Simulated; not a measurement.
### CaTiO3 (model cell, started as cubic perovskite with Ti in the octahedra): phonons and vibrational spectra

Symmetry: Pm-3m, No. 221, cubic system. The conventional cell has a = 3.841 Å, b = 3.841 Å, c = 3.841 Å, α = 90.00°, β = 90.00°, γ = 90.00°. Ca has 12 O at 2.72 Å nearest. Ti has 6 O at 1.92 Å nearest. Nearest to O lie 2 Ti at 1.92 Å and 4 Ca at 2.72 Å. Farther neighbours and most contacts between anions are not listed.

```yaml
method: DFT PBEsol, scalar-relativistic, plane waves, PAW; PAW set soft_1
program: unnamed code
settings_of_one_run: cutoff 420 eV, 8×8×8 k-mesh, 4×4×4 q-mesh, fixed occupations, PAW set soft 1
cost: 2 runs, 6.9 min in all on 8 threads of Intel Xeon at 2.70GHz, shared host (the runs of this entry)
notes: The program’s warnings: vibrations at or below zero. The PAW files were made for PBE and serve the other functionals too. The starting cell was built on a prototype and not taken from a measurement, so the phase need not exist. With the macroscopic field of the longitudinal modes the top of the zone-centre spectrum lies at 830 cm⁻¹, against 586 cm⁻¹ without it. These are harmonic frequencies at zero temperature: anharmonic shifts, linewidths and thermal expansion are left out.
space_group_within_0p01_a: Pm-3m
volume_per_atom: 11.3 Å³
gap_on_the_k_mesh: 1.89 eV
highest_optical_mode_at_the_zone_centre_no_lo_to_term: 586 cm⁻¹
top_of_the_zone_centre_spectrum_with_the_field: 830 cm⁻¹
lowest_optical_zone_centre_mode: -142 cm⁻¹
mean_high_frequency_dielectric_constant: 6.28
largest_born_charge_third_of_the_trace: 7.26 e
lowest_mode_on_the_q_mesh_acoustic_modes_at_gamma_apart: -208 cm⁻¹
highest_frequency_on_the_path_or_at_a_solved_wavevector: 889 cm⁻¹
imaginary_modes_on_the_4x4x4_q_mesh: yes
```

Modes are clearly imaginary (beyond 10i cm⁻¹) at 9 of the 10 irreducible wavevectors, most at q = (-0.5, -0.5, -0.5) (208.2i cm⁻¹), so this structure is not a minimum of the energy. Without the field, the optical modes at Γ span -142 to 586 cm⁻¹ (negative means imaginary).

[Logs are printed without paths, hosts, clocks, repeated set-up lines and the standing remarks that a program may print on its own settings, such as how far it seeks lower states.]

[Hosts, paths, dates, database ids (printed as entryN), source tags and the programs' standing remarks are cut or masked in the printed files.]
